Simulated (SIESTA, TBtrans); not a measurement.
# Green-function transport: 1 layer of Pt in Cu(111), on the host's in-plane sites, first of a series

How does the conductance change along a series of junctions, the first being 1 layer of Pt in Cu(111), on the host's in-plane sites? The current runs along the third cell vector; the first and last atoms are layers of the leads.

Calculated with SIESTA 5.4.2 and TBtrans 5.4.2; LDA, numerical atomic orbitals (SZP), PseudoDojo norm-conserving files converted to PSML; Green functions with half-infinite leads, in the first sound run; inputs show where later runs differ.

This is a report of a sequence of runs, with most program output left out.

## Step 1: The starting structure

The cell holds 15 atoms: 14 Cu and 1 Pt. Its edges and angles: a = 2.574 Å, b = 2.574 Å, c = 32.148 Å, α = 90.0°, β = 90.0°, γ = 60.0°. Regions: left electrode layer, 3 atoms (3 Cu); scattering region, 9 atoms (8 Cu and 1 Pt); right electrode layer, 3 atoms (3 Cu). The structure's axis is c.

Structure file:

```xyz
15
Lattice="2.5739 0.0000 0.0000 1.2869 2.2290 0.0000 0.0000 0.0000 32.1483" Properties=species:S:1:pos:R:3 pbc="T T T"
Cu    0.0000    0.0000    1.0508
Cu    1.2869    0.7430    3.1523
Cu    2.5739    1.4860    5.2539
Cu    0.0000    0.0000    7.3554
Cu    1.2869    0.7430    9.4570
Cu    2.5739    1.4860   11.5586
Pt    0.0000    0.0000   13.9726
Cu    1.2869    0.7430   16.3866
Cu    2.5739    1.4860   18.4882
Cu    0.0000    0.0000   20.5897
Cu    1.2869    0.7430   22.6913
Cu    2.5739    1.4860   24.7928
Cu    0.0000    0.0000   26.8944
Cu    1.2869    0.7430   28.9960
Cu    2.5739    1.4860   31.0975
```

## Step 2: The electrode

The half-infinite leads enter through self-energies, which come from the Hamiltonian of one bulk principal layer. This run also gives the lead's Fermi level, to which the junction is matched.

Contents of ELEC.fdf:

```
SystemLabel ELEC
NumberOfAtoms 3
NumberOfSpecies 2
%block ChemicalSpeciesLabel
  1 29 Cu
  2 78 Pt
%endblock ChemicalSpeciesLabel
LatticeConstant 1.0 Ang
%block LatticeVectors
  2.573869 0.000000 0.000000
  1.286934 2.229036 0.000000
  0.000000 0.000000 6.304665
%endblock LatticeVectors
AtomicCoordinatesFormat Ang
%block AtomicCoordinatesAndAtomicSpecies
  0.000000 0.000000 1.050777 1
  1.286934 0.743012 3.152332 1
  2.573869 1.486024 5.253887 1
%endblock AtomicCoordinatesAndAtomicSpecies
XC.Functional LDA
XC.Authors PW92
PAO.BasisSize SZP
PAO.EnergyShift 0.01 Ry
PAO.SplitNorm 0.15
Mesh.Cutoff 300 Ry
ElectronicTemperature 300 K
Spin non-polarized
MaxSCFIterations 200
SCF.MustConverge true
SCF.DM.Tolerance 0.0001
SCF.H.Tolerance 0.001 eV
SCF.Mixer.Method Pulay
SCF.Mixer.Weight 0.05
SCF.Mixer.History 10
WriteMullikenPop 1
%block kgrid.MonkhorstPack
  10 0 0 0.0
  0 10 0 0.0
  0 0 16 0.0
%endblock kgrid.MonkhorstPack
Diag.ParallelOverK true
TS.HS.Save true
TS.DE.Save true
```

Command:

```
$ OMP_NUM_THREADS=1 mpirun -n 4 siesta ELEC.fdf > s0.lead.out
```

The job ended after 11 s (4 MPI ranks of Arm Neoverse N1, shared host; peak memory 0.64 GiB).

Numbers from this step:

```yaml
free_energy: -15461.6707 eV
fermi_energy: -1.582 eV
orbitals: 39
largest_coupling_past_the_next_principal_layer: 0 eV
```

SIESTA lists orbital radii in bohr. The longest on the lead's atoms, 6.23 bohr, is 3.30 Å, so two such orbitals overlap up to 6.59 Å; the nearest atoms of layers two apart are 8.54 Å apart. The projectors of the pseudopotentials let the Hamiltonian reach a little farther than the overlap.

A principal layer may touch only the next one. The stored Hamiltonian has no element past the next layer.

## Step 3: The junction at zero bias, 15 atoms, case layers 1

This step: LDA, numerical atomic orbitals (SZP), PseudoDojo norm-conserving files converted to PSML; periodic run of the junction (SIESTA 5.4.2).

The junction runs as a periodic cell, and its Hamiltonian is saved for the transmission.

Contents of DEV.fdf:

```
SystemLabel DEV
NumberOfAtoms 15
NumberOfSpecies 2
%block ChemicalSpeciesLabel
  1 29 Cu
  2 78 Pt
%endblock ChemicalSpeciesLabel
LatticeConstant 1.0 Ang
%block LatticeVectors
  2.573869 0.000000 0.000000
  1.286934 2.229036 0.000000
  0.000000 0.000000 32.148286
%endblock LatticeVectors
AtomicCoordinatesFormat Ang
%block AtomicCoordinatesAndAtomicSpecies
  0.000000 0.000000 1.050777 1
  1.286934 0.743012 3.152332 1
  2.573869 1.486024 5.253887 1
  0.000000 0.000000 7.355442 1
  1.286934 0.743012 9.456997 1
  2.573869 1.486024 11.558552 1
  0.000000 0.000000 13.972588 2
  1.286934 0.743012 16.386624 1
  2.573869 1.486024 18.488179 1
  0.000000 0.000000 20.589734 1
  1.286934 0.743012 22.691289 1
  2.573869 1.486024 24.792844 1
  0.000000 0.000000 26.894399 1
  1.286934 0.743012 28.995954 1
  2.573869 1.486024 31.097509 1
%endblock AtomicCoordinatesAndAtomicSpecies
XC.Functional LDA
XC.Authors PW92
PAO.BasisSize SZP
PAO.EnergyShift 0.01 Ry
PAO.SplitNorm 0.15
Mesh.Cutoff 300 Ry
ElectronicTemperature 300 K
Spin non-polarized
MaxSCFIterations 200
SCF.MustConverge true
SCF.DM.Tolerance 0.0001
SCF.H.Tolerance 0.001 eV
SCF.Mixer.Method Pulay
SCF.Mixer.Weight 0.05
SCF.Mixer.History 10
WriteMullikenPop 1
%block kgrid.MonkhorstPack
  10 0 0 0.0
  0 10 0 0.0
  0 0 2 0.0
%endblock kgrid.MonkhorstPack
%block TS.Elecs
  Left
  Right
%endblock TS.Elecs
%block TS.Elec.Left
  HS ELEC.TSHS
  DM-init bulk
  chemical-potential Left
  semi-inf-direction -A3
  electrode-position 1
  bulk true
  Eta 0.0001 eV
  Out-of-core true
  tbt.Out-of-core false
%endblock TS.Elec.Left
%block TS.Elec.Right
  HS ELEC.TSHS
  DM-init bulk
  chemical-potential Right
  semi-inf-direction +A3
  electrode-position end -1
  bulk true
  Eta 0.0001 eV
  Out-of-core true
  tbt.Out-of-core false
%endblock TS.Elec.Right
%block TS.ChemPots
  Left
  Right
%endblock TS.ChemPots
%block TS.ChemPot.Left
  mu V/2
  contour.eq
    begin
      C-Left
      T-Left
    end
%endblock TS.ChemPot.Left
%block TS.Contour.C-Left
  part circle
  from -130.0 eV + V/2 to -10 kT + V/2
  points 40
  method g-legendre
%endblock TS.Contour.C-Left
%block TS.Contour.T-Left
  part tail
  from prev to inf
  points 10
  method g-fermi
%endblock TS.Contour.T-Left
%block TS.ChemPot.Right
  mu -V/2
  contour.eq
    begin
      C-Right
      T-Right
    end
%endblock TS.ChemPot.Right
%block TS.Contour.C-Right
  part circle
  from -130.0 eV - V/2 to -10 kT - V/2
  points 40
  method g-legendre
%endblock TS.Contour.C-Right
%block TS.Contour.T-Right
  part tail
  from prev to inf
  points 10
  method g-fermi
%endblock TS.Contour.T-Right
TS.Elecs.Neglect.Principal true
TS.Contours.Eq.Pole 2.5 eV
%block TS.Contours.nEq
  neq
%endblock TS.Contours.nEq
%block TS.Contour.nEq.neq
  part line
  from -|V|/2 - 5 kT to |V|/2 + 5 kT
  delta 0.02 eV
  method mid-rule
%endblock TS.Contour.nEq.neq
Diag.ParallelOverK true
SaveElectrostaticPotential true
DM.UseSaveDM true
SolutionMethod diagon
TS.HS.Save true
```

Command:

```
$ OMP_NUM_THREADS=1 mpirun -n 4 siesta DEV.fdf > s0.scf0.out
```

Elapsed: 70 s, on 4 MPI ranks; peak memory 0.77 GiB.

This step gave:

- free energy: -75709.2436 eV
- Fermi energy: -1.626 eV
- orbitals: 195
- lead step: -0.006171 eV

This run is periodic; the leads' self-energies come in only at the next step. Counted from each run's Fermi level, the end layer's on-site energies lie 0.0062 eV from those of the bulk electrode, a small step on average.

## Step 4: T(E) at 0 V, 15 atoms, case layers 1

This step: LDA, numerical atomic orbitals (SZP), PseudoDojo norm-conserving files converted to PSML; Hamiltonian of the periodic cell between leads' self-energies (TBtrans 5.4.2).

T(E) comes from the Green function of the saved Hamiltonian with both leads attached, energy by energy.

Contents of TBT.fdf:

```
TS.Voltage 0 eV
TBT.HS DEV.TSHS
%block TBT.k
  20 0 0 0.0
  0 20 0 0.0
  0 0 1 0.0
%endblock TBT.k
%block TBT.Contour.line
  from -1.02 eV to 1.02 eV
  delta 0.04 eV
  method mid-rule
%endblock TBT.Contour.line
TBT.T.Bulk true
TBT.DOS.Gf true
TBT.T.Eig 0
TBT.Elecs.Eta 0.0001 eV
%include DEV.fdf
```

Command:

```
$ OMP_NUM_THREADS=1 mpirun -n 4 tbtrans TBT.fdf > s0.tbt0.out
```

Elapsed: 42 s, on 4 MPI ranks; peak memory 0.17 GiB.

Numbers from this step:

```yaml
transmission_at_the_fermi_level: 0.5527
open_channels_of_the_lead: 0.8023
conductance: 0.5513 G₀
conductance_per_area: 7.45e14 S/m²
thermopower: 1.661 μV/K
```

One spin. The transmission by energy, zero at the Fermi level:

energy (eV), transmission and a bar from the least value:
```
   -1.000      0.441 
   -0.920      0.464 ######
   -0.880      0.507 #################
   -0.800      0.494 #############
   -0.760      0.521 ####################
   -0.720      0.508 #################
   -0.600      0.504 ################
   -0.520      0.477 #########
   -0.440      0.488 ############
   -0.320      0.533 #######################
   -0.240      0.547 ###########################
   -0.160      0.557 #############################
   -0.120      0.559 ##############################
   -0.040      0.557 #############################
    0.000      0.553 ############################
    0.040      0.546 ###########################
    0.160      0.519 ####################
    0.240      0.486 ###########
    0.320      0.483 ###########
    0.440      0.494 #############
    0.520      0.512 ##################
    0.600      0.532 #######################
    0.720      0.551 ############################
    0.800      0.559 ##############################
    0.840      0.559 ##############################
    0.920      0.553 ############################
    1.000      0.541 #########################
```

At the mean Fermi level; k in fractions of b1, b2. Transmission by k, the first 40 of 202 rows:

```
   k1         k2  weight         t
-0.45  -1.98e-17   0.005    0.9935
 -0.4   3.68e-18   0.005    0.9683
-0.35  -1.00e-17   0.005    0.9288
 -0.3  -6.07e-18   0.005     0.866
-0.25  -3.05e-18   0.005    0.7839
 -0.2   1.84e-18   0.005    0.6876
-0.15  -3.04e-18   0.005    0.5671
 -0.1   9.21e-19   0.005    0.3418
-0.05   4.61e-19   0.005  1.56e-10
    0          0  0.0025  1.81e-11
  0.5   6.10e-18  0.0025     0.967
-0.45       0.05   0.005    0.7451
 -0.4       0.05   0.005    0.8232
-0.35       0.05   0.005    0.7928
 -0.3       0.05   0.005    0.9205
-0.25       0.05   0.005    0.8296
 -0.2       0.05   0.005    0.7401
-0.15       0.05   0.005    0.6388
 -0.1       0.05   0.005     0.507
-0.05       0.05   0.005   0.09798
    0       0.05   0.005  1.56e-10
 0.05       0.05   0.005  1.56e-10
  0.1       0.05   0.005   0.09798
 0.15       0.05   0.005     0.507
  0.2       0.05   0.005    0.6388
 0.25       0.05   0.005    0.7401
  0.3       0.05   0.005    0.8297
 0.35       0.05   0.005    0.9205
  0.4       0.05   0.005    0.7928
 0.45       0.05   0.005    0.8232
  0.5       0.05   0.005     0.745
-0.45        0.1   0.005  8.85e-10
 -0.4        0.1   0.005    0.3798
-0.35        0.1   0.005    0.7384
 -0.3        0.1   0.005    0.6475
-0.25        0.1   0.005    0.9278
 -0.2        0.1   0.005    0.7999
-0.15        0.1   0.005    0.7094
 -0.1        0.1   0.005    0.6162
-0.05        0.1   0.005     0.507
```

Mulliken DOS an atom, one spin over height of the atomic layer and energy from the Fermi level.

Values in states/eV, 22 rows by 9 columns, each cell a mean:
```
0.12 0.14 0.12 0.18 0.12 0.14 0.12 0.10 0.12
0.14 0.15 0.12 0.17 0.12 0.15 0.14 0.11 0.12
0.16 0.16 0.12 0.17 0.12 0.15 0.17 0.13 0.11
0.19 0.16 0.12 0.19 0.12 0.16 0.20 0.20 0.17
0.14 0.13 0.11 0.22 0.11 0.13 0.15 0.18 0.17
0.10 0.11 0.11 0.24 0.11 0.11 0.11 0.13 0.12
0.10 0.11 0.11 0.26 0.11 0.11 0.10 0.11 0.10
0.10 0.12 0.11 0.29 0.11 0.12 0.11 0.12 0.11
0.11 0.12 0.11 0.27 0.11 0.12 0.11 0.12 0.12
0.11 0.13 0.11 0.18 0.11 0.13 0.12 0.12 0.13
0.12 0.14 0.11 0.15 0.11 0.14 0.13 0.12 0.13
0.14 0.15 0.12 0.14 0.12 0.16 0.15 0.12 0.12
0.18 0.17 0.12 0.14 0.12 0.17 0.18 0.15 0.12
0.22 0.18 0.12 0.15 0.12 0.18 0.23 0.25 0.22
0.15 0.13 0.11 0.20 0.11 0.14 0.17 0.21 0.22
0.11 0.12 0.11 0.38 0.11 0.12 0.12 0.13 0.12
0.11 0.13 0.12 0.58 0.12 0.13 0.12 0.12 0.11
0.12 0.13 0.13 0.37 0.13 0.13 0.13 0.13 0.12
0.12 0.14 0.12 0.29 0.12 0.14 0.13 0.13 0.13
0.15 0.16 0.14 0.60 0.14 0.16 0.15 0.13 0.14
0.22 0.21 0.16 0.48 0.16 0.21 0.23 0.17 0.15
0.22 0.18 0.14 0.42 0.14 0.19 0.25 0.28 0.29
```
Columns: height of the atomic layer (Å) from 7.36 to 24.8 (not evenly spaced); rows upwards: energy from the Fermi level (eV) from -1 to 1.

One spin. Table of open channels of the lead by energy, zero at the Fermi level:

```
energy (eV)  open channels of the lead
     -1.000                      0.647
     -0.960                      0.677
     -0.880                      0.677
     -0.840                      0.677
     -0.800                      0.677
     -0.720                      0.682
     -0.680                      0.682
     -0.640                      0.682
     -0.560                      0.712
     -0.520                      0.712
     -0.440                      0.742
     -0.400                      0.727
     -0.360                      0.727
     -0.280                      0.802
     -0.240                      0.802
     -0.200                      0.802
     -0.120                      0.802
     -0.080                      0.802
     -0.040                      0.802
      0.000                      0.802
      0.040                      0.802
      0.080                      0.802
      0.120                      0.802
      0.200                      0.802
      0.240                      0.787
      0.280                      0.787
      0.360                      0.787
      0.400                      0.787
      0.440                      0.787
      0.520                      0.817
      0.560                      0.817
      0.640                      0.877
      0.680                      0.877
      0.720                      0.847
      0.800                      0.847
      0.840                      0.847
      0.880                      0.847
      0.960                      0.847
      1.000                      0.847
```

One spin; device region. The density of states, device by energy, zero at the Fermi level; read off at these points:

```
energy (eV)  density of states, device (states/eV)
     -1.000                                   1.80
     -0.960                                   2.35
     -0.920                                   2.32
     -0.800                                   1.47
     -0.760                                   2.21
     -0.720                                   1.29
     -0.600                                   1.34
     -0.520                                   1.63
     -0.440                                   1.42
     -0.320                                   1.30
     -0.280                                   2.06
     -0.240                                   1.66
     -0.160                                   1.39
     -0.040                                   1.21
      0.000                                   1.18
      0.040                                   1.15
      0.160                                   1.15
      0.240                                   1.19
      0.320                                   1.18
      0.440                                   1.09
      0.520                                   1.18
      0.600                                   1.16
      0.640                                   1.68
      0.720                                   1.41
      0.800                                   1.27
      0.920                                   1.18
      1.000                                   1.15
```

The conductance is 0.551 G0. By hand: With G0 = 2e²/h = 77.48 µS, G = 0.551 × 77.48 µS = 42.7 µS, a resistance of 23.4 kΩ a cell. Mott's formula S = −(π²k²T/3e) d ln T/dE has the factor 7.33 µV/K × eV at 300 K; T(−0.05 eV) = 0.5576 and T(+0.05 eV) = 0.5446 give a slope of -0.235 per eV and S ≈ 1.72 µV/K, against 1.66 from the full integral. Per area that is a resistance of 0.00134 Ω µm², or 0.420 fΩ m² once the contact resistance of the lead's 0.8022 channels (thermal mean) is taken off.

## Step 5: The junction at zero bias, 15 atoms, case layers 2

This step: LDA, numerical atomic orbitals (SZP), PseudoDojo norm-conserving files converted to PSML; periodic run of the junction (SIESTA 5.4.2).

System of this step: 2 layers of Pt in Cu(111), on the host's in-plane sites. The cell holds 15 atoms: 13 Cu and 2 Pt. Its edges and angles: a = 2.574 Å, b = 2.574 Å, c = 32.773 Å, α = 90.0°, β = 90.0°, γ = 60.0°. Regions: left electrode layer, 3 atoms (3 Cu); scattering region, 9 atoms (7 Cu and 2 Pt); right electrode layer, 3 atoms (3 Cu). The structure's axis is c.

Changed here: layers 2.

Edit DEV.fdf of step 3 so:

```diff
@@ -11,3 +11,3 @@
   1.286934 2.229036 0.000000
-  0.000000 0.000000 32.148286
+  0.000000 0.000000 32.773248
 %endblock LatticeVectors
@@ -22,10 +22,10 @@
   0.000000 0.000000 13.972588 2
-  1.286934 0.743012 16.386624 1
-  2.573869 1.486024 18.488179 1
-  0.000000 0.000000 20.589734 1
-  1.286934 0.743012 22.691289 1
-  2.573869 1.486024 24.792844 1
-  0.000000 0.000000 26.894399 1
-  1.286934 0.743012 28.995954 1
-  2.573869 1.486024 31.097509 1
+  1.286934 0.743012 16.699105 2
+  2.573869 1.486024 19.113140 1
+  0.000000 0.000000 21.214695 1
+  1.286934 0.743012 23.316250 1
+  2.573869 1.486024 25.417805 1
+  0.000000 0.000000 27.519360 1
+  1.286934 0.743012 29.620915 1
+  2.573869 1.486024 31.722470 1
 %endblock AtomicCoordinatesAndAtomicSpecies
```

Command:

```
$ OMP_NUM_THREADS=1 mpirun -n 4 siesta DEV.fdf > s1.scf0.out
```

The job ended after 88 s (4 MPI ranks; peak memory 0.77 GiB).

Counted from each run's Fermi level, the end layer's on-site energies lie 0.019 eV from those of the bulk electrode, a small step on average.

## Step 6: Transmission at zero bias, 15 atoms, case layers 2

This step: LDA, numerical atomic orbitals (SZP), PseudoDojo norm-conserving files converted to PSML; Hamiltonian of the periodic cell between leads' self-energies (TBtrans 5.4.2).

TBT.fdf is that of step 4.

Command:

```
$ OMP_NUM_THREADS=1 mpirun -n 4 tbtrans TBT.fdf > s1.tbt0.out
```

Run time: 41 s. Hardware: 4 MPI ranks; peak memory 0.18 GiB.

One spin. Transmission against energy, zero at the Fermi level:

```
energy (eV)  transmission
     -1.000         0.453
     -0.960         0.474
     -0.880         0.558
     -0.840         0.561
     -0.800         0.543
     -0.720         0.555
     -0.680         0.566
     -0.640         0.563
     -0.560         0.540
     -0.520         0.551
     -0.440         0.522
     -0.400         0.500
     -0.360         0.500
     -0.280         0.470
     -0.240         0.451
     -0.200         0.466
     -0.160         0.483
     -0.120         0.470
     -0.080         0.483
     -0.040         0.453
      0.000         0.431
      0.040         0.445
      0.080         0.463
      0.120         0.452
      0.200         0.425
      0.240         0.411
      0.280         0.397
      0.360         0.368
      0.400         0.355
      0.440         0.344
      0.520         0.331
      0.560         0.328
      0.640         0.321
      0.680         0.315
      0.720         0.309
      0.800         0.309
      0.840         0.306
      0.880         0.299
      0.960         0.285
      1.000         0.292
```

The conductance is 0.447 G0, 19 % under that of the case layers 1. Per area that is a resistance of 0.00166 Ω µm², or 0.734 fΩ m² once the contact resistance of the lead's 0.8022 channels (thermal mean) is taken off.

## Step 7: Self-consistent junction, 0 V, 15 atoms, case layers 3

This step: LDA, numerical atomic orbitals (SZP), PseudoDojo norm-conserving files converted to PSML; periodic run of the junction (SIESTA 5.4.2).

System of this step: 3 layers of Pt in Cu(111), on the host's in-plane sites. The cell holds 15 atoms: 12 Cu and 3 Pt. Cell: a = 2.574 Å, b = 2.574 Å, c = 33.398 Å, α = 90.0°, β = 90.0°, γ = 60.0°. Regions: left electrode layer, 3 atoms (3 Cu); scattering region, 9 atoms (6 Cu and 3 Pt); right electrode layer, 3 atoms (3 Cu). The structure's axis is c.

Changed here: layers 3.

Edit DEV.fdf of step 5 so:

```diff
@@ -11,3 +11,3 @@
   1.286934 2.229036 0.000000
-  0.000000 0.000000 32.773248
+  0.000000 0.000000 33.398209
 %endblock LatticeVectors
@@ -23,9 +23,9 @@
   1.286934 0.743012 16.699105 2
-  2.573869 1.486024 19.113140 1
-  0.000000 0.000000 21.214695 1
-  1.286934 0.743012 23.316250 1
-  2.573869 1.486024 25.417805 1
-  0.000000 0.000000 27.519360 1
-  1.286934 0.743012 29.620915 1
-  2.573869 1.486024 31.722470 1
+  2.573869 1.486024 19.425621 2
+  0.000000 0.000000 21.839657 1
+  1.286934 0.743012 23.941212 1
+  2.573869 1.486024 26.042767 1
+  0.000000 0.000000 28.144322 1
+  1.286934 0.743012 30.245877 1
+  2.573869 1.486024 32.347432 1
 %endblock AtomicCoordinatesAndAtomicSpecies
```

Command:

```
$ OMP_NUM_THREADS=1 mpirun -n 4 siesta DEV.fdf > s2.scf0.out
```

Run time: 84 s. Hardware: 4 MPI ranks; peak memory 0.77 GiB.

Counted from each run's Fermi level, the end layer's on-site energies lie 0.0095 eV from those of the bulk electrode, a small step on average.

(Part 1 of 2 ends here.)

[Logs are printed without paths, hosts, clocks, repeated set-up lines and the standing remarks that a program may print on its own settings, such as how far it seeks lower states.]

[Hosts, paths, dates, database ids (printed as entryN), source tags and the programs' standing remarks are cut or masked in the printed files.]
